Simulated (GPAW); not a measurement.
Entries from a set of simulations; values are calculated unless marked as measured.

**Screening of a field by S/Ti(0001)**

The cell holds 5 atoms: 4 Ti and 1 S. Cell: a = 2.950 Å, b = 2.950 Å, c = 27.227 Å, α = 90.0°, β = 90.0°, γ = 60.0°. Vacuum lies along c.

```
method                                         : GPAW, PAW setups; slab in vacuum (and 2 further levels or steps)
program                                        : GPAW 26.7.0
settings of one run                            : mode pw, cutoff 400 eV, PBE, k mesh (12, 12), fermi-dirac smearing, smearing width 0.1 eV, nbands 160, dipole on, probe 6.8 Å
cost                                           : 10 runs, 89 min in all on 1 thread of Arm Neoverse V1, shared host (the runs of this entry)
notes                                          : The runs had no spin polarisation, so a magnetic state, which thin layers of d-metal atoms can have, wasn’t tested. The in-plane lattice was kept as typed, which isn’t the functional’s own and leaves some strain; spin-orbit coupling and temperature are left out.
work function, upper and lower face            : 5.853 and 4.434 eV
dipole along the normal                        : -0.0591 e Å
induced dipole per field                       : 0.505 e Å per V/Å
out-of-plane polarisability per area, α/(ε0 A) : 12.1 Å
```

The field induces 0.505 e Å per V/Å, a polarisable thickness α/(ε0 A) of 12.1 Å beside 8.69 Å between the outermost nuclei. A perfect conductor would give the distance between its two image planes; a dielectric of thickness t gives t(1 - 1/ε). The two faces differ by 1.4 eV, the step that the slab's dipole makes (e p/(ε0 A) gives 1.4 eV), so the dipole layer is needed.

[Logs are printed without paths, hosts, clocks, repeated set-up lines and the standing remarks that a program may print on its own settings, such as how far it seeks lower states.]

[Hosts, paths, dates, database ids (printed as entryN), source tags and the programs' standing remarks are cut or masked in the printed files.]
